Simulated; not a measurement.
# EuAl4RhSi2: valence-band photoemission, part 2 of 5

Wanted: projected DOS of EuAl4RhSi2, weighted into photoemission and X-ray emission spectra, at several levels of theory.

DFT, PBEsol, plane-wave PAW, default files, scalar-relativistic (the session's first sound run).

So far: Set-up; Self-consistent run, DOS and bands.

### 2. Self-consistent run, DOS and bands (continued)

The intensity has structure finer than the step of the table below, so its rows give means over 1 eV, whole bins alone (the curve runs from -21.7 to 1.38 eV). Peaks (eV: height): Rh L-beta2 -3.2: 100.0; Si K-beta -2.6: 100.0; Si K-beta, E along x -2.6: 117; Si K-beta, E along y -2.6: 117; Si K-beta, E along z -6.0: 59.5, -2.8: 67.9.

Shapes are the site's partial DOS without matrix elements, which overweights lines from ligand s bands. Intensity against emission energy less the core level's binding energy, zero at the Fermi level; means over each step; 7 of 11 lines; values in % of the unpolarised maximum:

| emission energy less the core level's binding energy (eV) | Rh L-beta2 | Si K-beta | Si K-beta, E along x | Si K-beta, E along y | Si K-beta, E along z | Si L2,3 | Al K-beta |
| --- | --- | --- | --- | --- | --- | --- | --- |
| -21 | 0.642 | 0.852 | 0.983 | 0.983 | 0.590 | 0.350 | 0.790 |
| -20 | 0.722 | 1.41 | 1.66 | 1.66 | 0.901 | 0.605 | 1.27 |
| -19 | 0.819 | 1.28 | 1.48 | 1.48 | 0.877 | 0.547 | 1.17 |
| -18 | 0.937 | 1.92 | 2.25 | 2.25 | 1.25 | 1.02 | 1.77 |
| -17 | 1.08 | 1.12 | 1.27 | 1.27 | 0.823 | 0.594 | 1.12 |
| -16 | 1.26 | 0.658 | 0.662 | 0.662 | 0.651 | 0.526 | 0.798 |
| -15 | 1.50 | 0.616 | 0.563 | 0.563 | 0.723 | 0.680 | 0.858 |
| -14 | 1.81 | 0.704 | 0.598 | 0.598 | 0.917 | 1.01 | 1.08 |
| -13 | 2.22 | 0.904 | 0.715 | 0.715 | 1.28 | 1.76 | 1.55 |
| -12 | 2.81 | 1.33 | 0.958 | 0.958 | 2.07 | 4.28 | 2.73 |
| -11 | 3.69 | 2.60 | 1.63 | 1.63 | 4.53 | 23.8 | 7.60 |
| -10 | 5.06 | 6.68 | 2.97 | 2.97 | 14.1 | 80.2 | 20.5 |
| -9 | 7.29 | 11.6 | 4.09 | 4.09 | 26.5 | 61.5 | 25.2 |
| -8 | 11.1 | 14.8 | 7.73 | 7.73 | 28.9 | 33.8 | 26.0 |
| -7 | 18.6 | 23.8 | 17.7 | 17.7 | 36.2 | 21.5 | 31.7 |
| -6 | 33.4 | 44.7 | 39.7 | 39.7 | 54.6 | 17.6 | 45.3 |
| -5 | 57.3 | 42.5 | 43.1 | 43.1 | 41.2 | 21.0 | 61.7 |
| -4 | 87.4 | 54.2 | 59.4 | 59.4 | 43.7 | 21.7 | 93.9 |
| -3 | 97.1 | 88.7 | 101 | 101 | 63.4 | 14.7 | 88.3 |
| -2 | 72.8 | 79.0 | 94.4 | 94.4 | 48.4 | 9.32 | 75.7 |
| -1 | 42.2 | 45.1 | 52.9 | 52.9 | 29.4 | 7.29 | 63.7 |
| 0 | 22.7 | 19.1 | 20.5 | 20.5 | 15.5 | 4.00 | 32.9 |

Sums over each group's atoms; left-over states aren't shared out by site. Site centres, by row:

| group | element | shell | occupied states | centre of occupied part (eV) | centre up to the window's top (eV) |
| --- | --- | --- | --- | --- | --- |
| Eu1 | Eu | 6s | 0.3341 | -6.801 | -0.01104 |
| Eu1 | Eu | 5p | 5.798 | -19.03 | -19.03 |
| Eu1 | Eu | 5d | 2.014 | -3.911 | 1.388 |
| Eu1 | Eu | 4f | 6.821 | -0.5596 | 1.748 |
| Rh2 | Rh | 5s | 0.5078 | -5.93 | -1.577 |
| Rh2 | Rh | 4d | 8.592 | -3.336 | -2.701 |
| Si3 | Si | 3s | 2.3 | -7.83 | -3.941 |
| Si3 | Si | 3p | 5.861 | -3.971 | -1.84 |
| Al5 | Al | 3s | 3.354 | -5.848 | -1.656 |
| Al5 | Al | 3p | 7.891 | -4.267 | -0.7661 |

Shapes are the site's partial DOS without matrix elements, which overweights lines from ligand s bands. Emission peaks, by row:

| line | energy (eV) | height (%) |
| --- | --- | --- |
| Rh L-beta2 | -3.25 | 100 |
| Si K-beta | -5.85 | 49.28 |
| Si K-beta | -2.65 | 100 |
| Si K-beta, E along x | -5.7 | 45.43 |
| Si K-beta, E along x | -2.6 | 116.8 |
| Si K-beta, E along y | -5.7 | 45.43 |
| Si K-beta, E along y | -2.6 | 116.8 |
| Si K-beta, E along z | -8.7 | 28.35 |
| Si K-beta, E along z | -6 | 59.63 |
| Si K-beta, E along z | -2.8 | 67.95 |
| Si L2,3 | -9.7 | 100 |
| Si L2,3 | -6.05 | 18.51 |
| Si L2,3 | -4.45 | 27.46 |
| Si L2,3 | -2.95 | 15.35 |
| Al K-beta | -3.65 | 100 |
| Al K-beta, E along x | -9.5 | 29.05 |
| Al K-beta, E along x | -3.7 | 104.4 |
| Al K-beta, E along x | -1.65 | 73.6 |
| Al K-beta, E along y | -9.5 | 29.05 |
| Al K-beta, E along y | -3.7 | 104.4 |
| Al K-beta, E along y | -1.65 | 73.6 |
| Al K-beta, E along z | -4.35 | 98.68 |
| Al K-beta, E along z | -2.85 | 99.12 |
| Al L2,3 | -9.25 | 27.66 |
| Al L2,3 | -5.85 | 100 |
| Al L2,3 | -1.05 | 20.73 |

Table of broadened DOS, unweighted empty DOS by E, zero at the Fermi level; read off at these points:

| E (eV) | broadened DOS, unweighted empty DOS (states/eV/cell) |
| --- | --- |
| -0.93 | 1.8e-5 |
| -0.72 | 8.2e-4 |
| -0.62 | 0.00403 |
| -0.42 | 0.0536 |
| -0.33 | 0.147 |
| -0.12 | 0.641 |
| -0.03 | 1.05 |
| 0.07 | 1.48 |
| 0.17 | 1.86 |
| 0.38 | 2.37 |
| 0.57 | 2.94 |
| 0.68 | 3.36 |
| 0.88 | 4.15 |
| 0.97 | 4.36 |
| 1.18 | 4.41 |
| 1.38 | 4.33 |
| 1.48 | 4.30 |
| 1.68 | 4.14 |
| 1.88 | 3.87 |
| 1.98 | 3.76 |
| 2.17 | 3.83 |
| 2.27 | 4.00 |
| 2.48 | 4.43 |
| 2.67 | 4.72 |
| 2.77 | 4.83 |
| 2.98 | 5.06 |
| 3.17 | 5.26 |
| 3.27 | 5.39 |
| 3.48 | 5.90 |
| 3.58 | 6.44 |
| 3.77 | 8.68 |
| 3.98 | 12.1 |
| 4.08 | 13.3 |
| 4.17 | 13.6 |
| 4.28 | 12.9 |
| 4.47 | 10.0 |
| 4.58 | 8.70 |
| 4.78 | 6.92 |
| 4.88 | 6.30 |
| 5.08 | 5.29 |

Recipe: projected DOS times atomic cross section and asymmetry factor (unpolarised light, 54.7° from the beam), occupied states only, Fermi edge at 77 K, a Lorentzian width of 0.2 eV growing by 0.05 eV per eV of binding energy, and a resolution of 0.2 eV. Curves are cut 10 eV under the photon energy, above any shell that the free atom's threshold puts out of reach, or at the lower edge of the window: 11.2 eV at 21.2 eV, 21.8 eV at 60 eV, 21.8 eV at 600 eV, 21.8 eV at 1486.7 eV and 21.8 eV at 9251.7 eV. A star in tables and legends marks shells that hold the states left over by the projection (0.7 % of the filled ones), a stand-in for orbitals that the files don't project on. Matrix elements of the solid and inelastic losses aren't modelled, nor non-dipole terms, which matter above 3 keV.

Share of each shell in the spectrum's area (%), by photon energy:

| shell | 21.2 eV | 60 eV | 600 eV | 1486.7 eV | 9251.7 eV |
| --- | --- | --- | --- | --- | --- |
| Eu 5p | 0.0 | 7.8 | 8.1 | 23.1 | 75.3 |
| Eu 5d | 15.1 | 1.5 | 1.2 | 2.6 | 2.1 |
| Eu 4f | 4.0 | 33.2 | 58.6 | 35.7 | 3.4 |
| Rh 4d | 74.4 | 44.1 | 25.8 | 30.6 | 9.6 |
| Si 3s | 0.8 | 2.1 | 1.7 | 2.8 | 3.8 |
| Si 3p | 2.4 | 4.9 | 1.6 | 1.2 | 0.3 |
| Al 3s | 1.5 | 2.2 | 1.7 | 2.7 | 3.4 |
| Al 3p | 1.6 | 4.1 | 1.0 | 0.7 | 0.2 |

Cross sections used, in Mb an electron:

| shell | 21.2 eV | 60 eV | 600 eV | 1486.7 eV | 9251.7 eV |
| --- | --- | --- | --- | --- | --- |
| Eu 5p | - | 0.22 | 0.0068 | 0.0017 | 3.8e-5 |
| Eu 5d | 2.6 | 0.12 | 0.0028 | 5.5e-4 | 2.9e-6 |
| Eu 4f | 0.21 | 0.78 | 0.041 | 0.0022 | 1.4e-6 |
| Rh 4d | 3.0 | 0.83 | 0.014 | 0.0015 | 3.2e-6 |
| Si 3s | 0.13 | 0.15 | 0.0037 | 5.3e-4 | 4.8e-6 |
| Si 3p | 0.15 | 0.13 | 0.0013 | 8.8e-5 | 1.4e-7 |
| Al 3s | 0.15 | 0.11 | 0.0025 | 3.5e-4 | 2.9e-6 |
| Al 3p | 0.070 | 0.084 | 6.3e-4 | 4.0e-5 | 5.9e-8 |

At the Fermi level the DOS is 2.33 states/eV a cell, and on the broadened curves Al 3p holds 36 % of the total there.

### 3. With spin–orbit coupling

This step: DFT, PBEsol, plane-wave PAW, default files, with spin-orbit coupling.

Spin–orbit coupling splits and shifts levels of heavy atoms, so the bands are solved again with spinors.

Input file input.yaml:

```yaml
crystal:
  lattice:
    - [4.176, 0.0, 0.0]
    - [0.0, 4.176, 0.0]
    - [0.0, 0.0, 8.289]
  atoms:
    - { symbol: Eu, position: [0.0, 0.0, 0.5], spin: 7.0, spin_axis: [0, 0, 1] }
    - { symbol: Rh, position: [0.0, 0.0, 0.0], spin: 0.6, spin_axis: [0, 0, 1] }
    - { symbol: Si, position: [0.5, 0.5, 0.6426] }
    - { symbol: Si, position: [0.5, 0.5, 0.3574] }
    - { symbol: Al, position: [0.5, 0.0, 0.832] }
    - { symbol: Al, position: [0.0, 0.5, 0.832] }
    - { symbol: Al, position: [0.5, 0.0, 0.168] }
    - { symbol: Al, position: [0.0, 0.5, 0.168] }
magnetization:
  noncollinear: true
  spin_orbit: true
kpoints:
  mp_grid: { grid: [8, 8, 4] }
  band_path:
    path:
      - [[0.0, 0.0, 0.0], [0.0, 0.5, 0.0], [0.5, 0.5, 0.0], [0.0, 0.0, 0.0], [0.0, 0.0, 0.5], [0.0, 0.5, 0.5], [0.5, 0.5, 0.5], [0.0, 0.0, 0.5]]
      - [[0.0, 0.5, 0.0], [0.0, 0.5, 0.5]]
      - [[0.5, 0.5, 0.0], [0.5, 0.5, 0.5]]
    npoints: 10
scf:
  occupations: { method: fermi_dirac, width: 0.05 }
  n_extra_bands: 40
hamiltonian:
  xc: pbesol
  pseudopotentials: { kind: paw_fr }
output:
  forces: true
  stress: true
  dos:
    projected: true
    de: 0.05
    e_range: [-30, 12]
    nscf_kmesh: { grid: [14, 14, 8] }
    method: { smearing: { sigma: 0.08, scheme: gaussian } }
  fatbands: true
```

On the command line:

```bash
$ dft run input.yaml --threads 2 --pin off --max-ram 4096MiB --backend cpu --events-out ev --progress --plain --runs-dir out
```

Numbers of over 12 decimals in the logs are rounded to 6 here.

What it wrote:

```text
Warning: output.stress: scf.convergence.dr2_threshold = 1e-7 eV (the SCF's general default) is looser than the 8e-10 eV advised for a printed stress (1e-10 eV for each atom of the cell: 8). What an SCF threshold leaves in a stress goes as its square root, and in the free energy as the threshold itself, and one threshold admits the most on a small cell: [figures from the program's tests cut] Set scf.convergence.dr2_threshold to 8e-10 eV or tighter. The threshold is an SCF's pass mark: one that does not reach it within its budget of iterations ends unconverged, or closes short of it on a stop that the run arms, and scf.convergence.dr2_threshold's page says what that costs each kind of run
Eu: projections on atomic orbitals take those of the free atom [Kr 4d10] 4f7 5s2 5p6 5d0 6s2, of charge +0.00 (hamiltonian.pseudopotentials.projection_atoms); the dataset's partial waves leave at most 9.9e-4 of an orbital's norm unspanned inside its sphere
scf.n_extra_bands = 40 over 54 filled bands (N_el = 54.0): the run solves 94 bands
Engine: dft, aarch64-unknown-linux-gnu
Pseudopotentials: kind: paw_fr
Pseudopotential: Eu, paw_fr, valence charge 17, recommended cutoff 420 eV (normal), Eu.paw#standard-fr
Pseudopotential: Rh, paw_fr, valence charge 17, recommended cutoff 420 eV (normal), Rh.paw#standard-fr
Pseudopotential: Si, paw_fr, valence charge 4, recommended cutoff 420 eV (normal), Si.paw#standard-fr
Pseudopotential: Al, paw_fr, valence charge 3, recommended cutoff 420 eV (normal), Al.paw#standard-fr
Functional definition: PBEsol
  exchange = pbesol_x
  correlation = pbesol_c
Crystal: 8 atoms, lattice volume = 144.552 Å³
Basis set: ecut = 420 eV, 2779 PW (Γ), exchange–correlation on 60×60×120 points (8 copies of the dense FFT grid, shifted against one another)
Bands: 94, of which v1, the nominal top of the filled ones, is band 54 counted from 1 (53 counted from 0)
Symmetry: 8 space group operations + 8 with time reversal
Magnetic group: BNS 123.345 (UNI 1005), of the structure as read, at distance tolerance 5.2e-5 Å
k-points: 45 of 256 (time reversal used)
Projection manifold: j_resolved (fully-relativistic pseudo-atomic orbitals)
Non-local potential: Eu, projectors of the file, l = 0: 3, l = 1: 4, l = 2: 4, l = 3: 6
Non-local potential: Rh, projectors of the file, l = 0: 3, l = 1: 4, l = 2: 4, l = 3: 2
Non-local potential: Si, projectors of the file, l = 0: 2, l = 1: 4, l = 2: 4
Non-local potential: Al, projectors of the file, l = 0: 2, l = 1: 4, l = 2: 2
PAW form: soft (Blöchl's): semilocal exchange-correlation on the pseudo side does not see the compensation charge
PAW frozen core: Eu, regenerated for the run's functional, and the local potential with it (the file was generated under x = pbe(κ = 0.804, μ = 0.219515), c = pbe(β = 0.066725))
[...]
SCF iter   4: F=—  HF=-18376.306575 eV  |F-HF|=—  |Δ(HF+E_count)|=    1.61e1  Δρ=6.28e-1  dr2=7.21e2  dr2_m=1.20e1  ethr=3.10e-3  |M|=5.17e-1 ∫|m|=5.44e-1 μB  |m|>n=0.0e0 m-floor=0.0e0 τ_xc=8.7e-4 mc-row=0.0e0  β_m=0.30  ⟨swp⟩=4.1  Hψ=10565  notcnv=0  defer=1102
SCF iter   5: F=—  HF=-18357.311275 eV  |F-HF|=—  |Δ(HF+E_count)|=    1.90e1  Δρ=3.60e-1  dr2=3.14e0  dr2_m=4.29e1  ethr=3.10e-3  |M|=6.40e0 ∫|m|=6.53e0 μB  |m|>n=0.0e0 m-floor=0.0e0 τ_xc=6.8e-4 mc-row=0.0e0  β_m=0.30  ⟨swp⟩=4.5  Hψ=9288  notcnv=0  defer=1225
SCF iter   6: F=—  HF=-18421.362950 eV  |F-HF|=—  |Δ(HF+E_count)|=    6.41e1  Δρ=5.71e-1  dr2=5.58e2  dr2_m=1.57e1  ethr=3.10e-3  |M|=2.20e-1 ∫|m|=3.35e-1 μB  |m|>n=0.0e0 m-floor=0.0e0 τ_xc=4.8e-4 mc-row=0.0e0  β_m=0.30  ⟨swp⟩=5.0  Hψ=11432  notcnv=0  defer=1022
SCF iter   7: F=—  HF=-18357.377059 eV  |F-HF|=—  |Δ(HF+E_count)|=    6.40e1  Δρ=3.33e-1  dr2=3.02e0  dr2_m=3.68e1  ethr=3.10e-3  |M|=6.48e0 ∫|m|=6.60e0 μB  |m|>n=0.0e0 m-floor=0.0e0 τ_xc=2.4e-4 mc-row=0.0e0  β_m=0.30  ⟨swp⟩=3.6  Hψ=10201  notcnv=0  defer=1242
SCF iter   8: F=—  HF=-18358.858713 eV  |F-HF|=—  |Δ(HF+E_count)|=    1.48e0  Δρ=1.65e-1  dr2=9.18e0  dr2_m=8.99e0  ethr=3.10e-3  |M|=5.81e0 ∫|m|=5.91e0 μB  |m|>n=0.0e0 m-floor=0.0e0 τ_xc=4.7e-4 mc-row=0.0e0  β_m=0.30  ⟨swp⟩=4.1  Hψ=8823  notcnv=0  defer=958
SCF iter   9: F=—  HF=-18359.082399 eV  |F-HF|=—  |Δ(HF+E_count)|=   2.24e-1  Δρ=1.82e-1  dr2=1.74e-1  dr2_m=1.10e1  ethr=3.10e-3  |M|=6.56e0 ∫|m|=6.67e0 μB  |m|>n=0.0e0 m-floor=0.0e0 τ_xc=5.2e-4 mc-row=0.0e0  β_m=0.30  ⟨swp⟩=2.1  Hψ=5395  notcnv=0  defer=1134
[...]
spin-set hold released at iteration 11 (site moments contracting): the magnetisation degrees of freedom join the quasi-Newton model from the next iteration; the mixer history was flushed
[...]
SCF iter  24: F=—  HF=-18360.096144 eV  |F-HF|=—  |Δ(HF+E_count)|=   4.63e-4  Δρ=3.42e-4  dr2=2.00e-4  dr2_m=3.24e-5  ethr=1.42e-5  |M|=6.81e0 ∫|m|=6.96e0 μB  |m|>n=0.0e0 m-floor=0.0e0 τ_xc=3.3e-4 mc-row=0.0e0  β_m=0.70  ⟨swp⟩=2.0  Hψ=3193  notcnv=0  defer=1308
SCF iter  25: F=—  HF=-18360.096135 eV  |F-HF|=—  |Δ(HF+E_count)|=   8.92e-6  Δρ=2.00e-4  dr2=7.34e-5  dr2_m=1.33e-5  ethr=3.70e-7  |M|=6.81e0 ∫|m|=6.96e0 μB  |m|>n=0.0e0 m-floor=0.0e0 τ_xc=3.2e-4 mc-row=0.0e0  β_m=0.81  ⟨swp⟩=2.0  Hψ=3211  notcnv=0  defer=1308
SCF iter  26: F=—  HF=-18360.096223 eV  |F-HF|=—  |Δ(HF+E_count)|=   8.77e-5  Δρ=1.27e-4  dr2=3.08e-5  dr2_m=4.89e-6  ethr=1.36e-7  |M|=6.81e0 ∫|m|=6.96e0 μB  |m|>n=0.0e0 m-floor=0.0e0 τ_xc=3.2e-4 mc-row=0.0e0  β_m=0.90  ⟨swp⟩=1.0  Hψ=3003  notcnv=0  defer=1308
SCF iter  27: F=—  HF=-18360.096221 eV  |F-HF|=—  |Δ(HF+E_count)|=   1.22e-6  Δρ=2.39e-5  dr2=1.30e-6  dr2_m=1.53e-8  ethr=5.70e-8  |M|=6.81e0 ∫|m|=6.96e0 μB  |m|>n=0.0e0 m-floor=0.0e0 τ_xc=3.1e-4 mc-row=0.0e0  β_m=0.68  ⟨swp⟩=1.0  Hψ=2920  notcnv=0  defer=1308
SCF iter  28: F=-18360.096221 eV  HF=-18360.096221 eV  |F-HF|=3.63e-8  |Δ(HF+E_count)|=   1.39e-7  Δρ=5.09e-6  dr2=5.82e-8  dr2_m=3.41e-9  ethr=1.85e-10  |M|=6.81e0 ∫|m|=6.96e0 μB  |m|>n=0.0e0 m-floor=0.0e0 τ_xc=3.1e-4 mc-row=0.0e0  ⟨swp⟩=15.7  Hψ=30765  notcnv=0
SCF 1 converged in 28 iterations: F = -18360.096221 eV  dr2 = 5.82e-8
[...]
NSCF: frozen V_eff on 93 k-points
NSCF: frozen V_eff on 180 k-points
```

Elapsed: 22 min, on 2 threads of Arm Neoverse N1, shared host; peak memory 2.3 GiB.

The run was cut off at the time limit after its SCF cycle had converged; no result of it is taken.

(Part 2 of 5 ends here.)

[Logs are printed without paths, hosts, clocks, repeated set-up lines and the standing remarks that a program may print on its own settings, such as how far it seeks lower states.]

[Hosts, paths, dates, database ids (printed as entryN), source tags and the programs' standing remarks are cut or masked in the printed files.]

[Maps of the electrostatic potential energy from the program leave out the sawtooth potential of an applied field or a dipole correction, so their vacuum need not be flat; work functions include it.]

[Peak lists hold at most the 14 tallest peaks of each spectrum; further lines can be left out.]
